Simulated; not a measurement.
## 1T-CoClBr monolayer: dipole of the cell against applied field, fitted and tested on a withheld row

System: 1T-CoClBr monolayer, 1 Br, 1 Co and 1 Cl in the cell. Cell as run: a = 3.484, b = 3.484, c = 20.629 Å, angles 90.0, 90.0, 120.0°, 3 atoms. From the study “1T-CoClBr monolayer in a perpendicular field”.

Method: plane-wave DFT, PBE-D4, built-in PAW; response to a field along the normal, atoms held. The program's warnings: xc potential rough in thin density. There is no gap over 0.03 eV, with or without the field. For an open d or f shell that can be the fault of a semilocal functional without a Hubbard term. Spin-orbit coupling is left out.

Computed values, one withheld:

```
applied field (V/Å)  dipole of the cell (e·Å)
              -0.05                         ?
                  0                  -0.01763
               0.05                  -0.00512
                0.1                   0.00739
                0.2                   0.03242
                0.3                   0.05748
```

**Question.** Choose a law, fit it, and give the withheld dipole of the cell (applied field = -0.05 V/Å).

**Law.** In a weak field the induced dipole is proportional to the field, so the points should lie on a straight line whose intercept is the permanent dipole. In symbols, p = c0 + c1 F, with dipole of the cell in e·Å.

**Fit.** Least squares on 5 rows: the means are 0.13 for F and 0.014908 for the value; the sums about the means are Sxx = 0.058 and Sxy = 0.0145208. So c1 = Sxy/Sxx = 0.250359 and c0 = 0.014908 − c1 × 0.13 = -0.0176386.

```
applied field (V/Å)  computed        fit  computed − fit
                  0  -0.01763  -0.017639        0.000009
               0.05  -0.00512  -0.005121        0.000001
                0.1   0.00739   0.007397       -0.000007
                0.2   0.03242   0.032433       -0.000013
                0.3   0.05748   0.057469        0.000011
```

The slope, 0.25 e Å²/V, is the response of the cell; times 14.40 eV Å it is a polarisability volume α of 3.61 Å³. Over the cell's area of 10.51 Å², 4πα/A = 4.31 Å, which in a slab model is d (1 − 1/ε).

**Prediction.** At applied field = -0.05 V/Å the law predicts -0.030157 e·Å. The computed value is -0.03014 e·Å, 0.000017 above the prediction (0.1 % of it). The row lies beyond the fitted rows, so this is an extrapolation. The miss is 1.8 times the rms residual of the fit, 0.000009.

Wall times in the study that this comes from, which may hold more runs than are used here (PBE-D4, spin-polarised, CoBrCl, 3 atoms, k-mesh 18×18×1, cutoff 420 eV), all on 4 threads of Intel Xeon Platinum 8559C (Emerald Rapids), shared host:

| run | runs | wall time |
| --- | --- | --- |
| SCF, bands and DOS | 2 | 16 s each |
| SCF and bands | 4 | 10 to 11 s each |

[Logs are printed without paths, hosts, clocks, repeated set-up lines and the standing remarks that a program may print on its own settings, such as how far it seeks lower states.]

[Hosts, paths, dates, database ids (printed as entryN), source tags and the programs' standing remarks are cut or masked in the printed files.]

[Maps of the electrostatic potential energy from the program leave out the sawtooth potential of an applied field or a dipole correction, so their vacuum need not be flat; planar profiles and work functions include it.]
